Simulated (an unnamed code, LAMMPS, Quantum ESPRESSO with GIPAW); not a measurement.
# Si5Al6H4O21: predicting 29Si, 1H and 17O parameters site by site

The model is a hydrous aluminosilicate glass of 36 atoms, Si5Al6H4O21, relaxed by DFT.

| atom | surroundings | further | mean bond (Å) | bridge angle (°) |
| --- | --- | --- | --- | --- |
| Si1 | Q4 | next 4 Al, 1 Si (an anion bridges three) | 1.638 | 145 |
| Si2 | Q4 | next 3 Al, 1 Si | 1.642 | 132 |
| Si3 | Q4 | next 3 Al, 1 Si | 1.644 | 129 |
| Si4 | Q4 | next 3 Al, 1 Si | 1.638 | 139 |
| Si5 | Q4 | next 3 Al, 2 Si (an anion bridges three) | 1.641 | 145 |
| H12 | H on an Al-O-Si bridge | next anion at 1.88 Å | 1.000 | - |
| H13 | H on an Al-O-Si bridge | next anion at 2.13 Å | 0.989 | - |
| H14 | H on an Al-O-Al bridge | next anion at 2.46 Å | 0.977 | - |
| H15 | H on an Al-O-Si bridge | next anion at 2.10 Å | 0.992 | - |
| O16 | bridging Al-O-Si | - | 1.672 | 142 |
| O17 | bridging Al-O-Si | - | 1.672 | 139 |
| O18 | bridging Si-O-Si | - | 1.642 | 128 |
| O19 | bridging Al-O-Si | - | 1.689 | 129 |
| O20 | bridging Al-O-Al | - | 1.691 | 127 |
| O21 | bridging Si-O-Si | - | 1.634 | 177 |
| O22 | bridging Al-OH-Si | - | 1.783 | 119 |
| O23 | O on 3 (AlAlSi) | - | 1.804 | - |
| O24 | bridging Al-OH-Si | - | 1.802 | 122 |
| O25 | bridging Al-O-Si | - | 1.697 | 133 |
| O26 | bridging Al-O-Si | - | 1.677 | 128 |
| O27 | bridging Al-OH-Si | - | 1.788 | 141 |
| O28 | bridging Al-O-Si | - | 1.675 | 119 |
| O29 | bridging Al-O-Si | - | 1.661 | 139 |
| O30 | bridging Al-OH-Al | - | 1.867 | 122 |
| O31 | bridging Al-O-Al | - | 1.693 | 133 |
| O32 | O on 3 (AlAlAl) | - | 1.795 | - |
| O33 | bridging Al-O-Si | - | 1.670 | 145 |
| O34 | bridging Si-O-Si | - | 1.655 | 134 |
| O35 | bridging Al-O-Si | - | 1.683 | 134 |
| O36 | O on 3 (AlAlSi) | - | 1.835 | - |

Estimate the calculated NMR parameters of the sites listed (PBE; shieldings by GIPAW, field gradients by a separate PAW run).

To turn shieldings into shifts, lines fitted to measured solids are used. 29Si: δ = (307.4 − σ) / 1.249, zero at TMS, fitted to 10 measured sites in Al2Si2O5(OH)4, Al2SiO5, BaSiO3, Li2Si2O5, LiAlSi2O6, Mg3Si4O10(OH)2, SiO2, SrLi2SiO4 and Zn4Si2O7(OH)2·H2O, with a scatter of 1.5 ppm (standard error over the points kept); 17O: δ = (262.5 − σ) / 1.175, zero at liquid water, fitted to 6 measured sites in Al2O3, Li2SO4·H2O, MgO and SiO2, with a scatter of 5.3 ppm (standard error over the points kept). Those crystals were relaxed in atoms and cell by the unnamed code on the PAW set used for this model (soft_2). The σ that goes into the lines is σ_iso plus the shape term of a spherical sample, 7.5 ppm here. No line is used for 1H: its fit to 5 measured sites scatters by 1.0 ppm, over our bar. The silicon line rests on four-coordinate oxides alone.

σ_iso holds no macroscopic shape term. C_Q is for 2H and 17O.

| atom | σ_iso (ppm) | span (ppm) | δ_iso (ppm) | C_Q (MHz) | η_Q |
| --- | --- | --- | --- | --- | --- |
| Si1 | 422.0 | 90.0 | -97.9 | - | - |
| Si2 | 410.2 | 99.0 | -88.4 | - | - |
| Si3 | 405.1 | 123.0 | -84.3 | - | - |
| Si4 | 414.4 | 83.0 | -91.8 | - | - |
| Si5 | 421.0 | 75.2 | -97.0 | - | - |
| H12 | 15.34 | 24.9 | - | 0.209 | 0.13 |
| H13 | 16.22 | 23.3 | - | 0.234 | 0.11 |
| H14 | 19.84 | 20.2 | - | 0.273 | 0.08 |
| H15 | 15.43 | 24.7 | - | 0.226 | 0.12 |
| O16 | 221.3 | 80.3 | 28.7 | -4.23 | 0.53 |
| O17 | 199.0 | 48.2 | 47.7 | -4.25 | 0.55 |
| O18 | 196.1 | 59.6 | 50.1 | -5.46 | 0.33 |
| O19 | 194.5 | 58.8 | 51.4 | -4.04 | 0.98 |
| O20 | 225.2 | 80.1 | 25.3 | -1.91 | 0.65 |
| O21 | 201.4 | 90.2 | 45.6 | -6.66 | 0.03 |
| O22 | 227.8 | 55.5 | 23.1 | 7.60 | 0.94 |
| O23 | 193.6 | 63.6 | 52.2 | -4.24 | 0.74 |
| O24 | 225.0 | 42.6 | 25.5 | 7.63 | 0.86 |
| O25 | 196.7 | 48.7 | 49.5 | -3.81 | 0.73 |
| O26 | 204.5 | 54.6 | 43.0 | -4.11 | 0.40 |
| O27 | 209.2 | 66.4 | 39.0 | 7.35 | 0.63 |
| O28 | 198.7 | 50.8 | 47.9 | -3.64 | 0.85 |
| O29 | 200.9 | 57.1 | 46.0 | -3.85 | 0.35 |
| O30 | 234.7 | 44.4 | 17.2 | -7.38 | 0.77 |
| O31 | 232.6 | 66.3 | 19.0 | -2.36 | 0.63 |
| O32 | 222.3 | 59.3 | 27.8 | 3.61 | 0.19 |
| O33 | 212.7 | 81.8 | 36.0 | -4.61 | 0.27 |
| O34 | 178.9 | 66.1 | 64.7 | -5.54 | 0.25 |
| O35 | 206.3 | 60.7 | 41.4 | -4.44 | 0.10 |
| O36 | 185.0 | 59.9 | 59.5 | -4.36 | 0.94 |

The shorter a proton's hydrogen bond, the less it is shielded (correlation +0.93 over 4 atoms). Al-O-Si bridges have a mean P_Q of 4.3 MHz and Si-O-Si bridges 5.9 MHz, the drop that parts them in ¹⁷O MQMAS. Over the 5 sites of class Q4, δ_iso falls with the mean bridging angle, by 0.78 ppm for each degree (correlation -0.99; few points, so a rough guide). A cell this small, quenched at 50 K/ps, samples local units but gives no reliable shares of them. The protons were placed by hand on the quenched network, so some sit on bridging oxygens, where a real glass might have hydrolysed the bridge. In tests on four oxide crystals this set-up gave field gradients 2 to 6 % above those of a second PAW code at oxygen, and 10 % below at Al in corundum. Shieldings of H without the shape term lie 7.5 ppm below those of a spherical sample. Hydrogen's values are less sure: it is a fixed classical nucleus here, and the bulk susceptibility matters on its narrow scale. The k mesh (2×2×2, shifted) is coarse and was not converged for this cell.

Wall times in the study that this comes from, which may hold more runs than are used here (PBE, Al6Si5H4O21, 36 atoms, k-mesh 2×2×2), on shared hosts:

| program | run | cutoff | hardware | wall time |
| --- | --- | --- | --- | --- |
| unnamed code | SCF and fields at the nuclei | 420 eV | 8 threads of Arm Neoverse N1 | 12 s |

Each time is that of one step. Some steps read the files of earlier runs, which need not all be listed here.

[Hosts, paths, dates, database ids (printed as entryN), source tags and the programs' standing remarks are cut or masked in the printed files.]

[Where a shifted k mesh is named, it is that of the shielding runs; field gradients and relaxations by the unnamed code can have run on the unshifted mesh.]

[This study's Quantum ESPRESSO runs used a patched development version (8.0dev).]
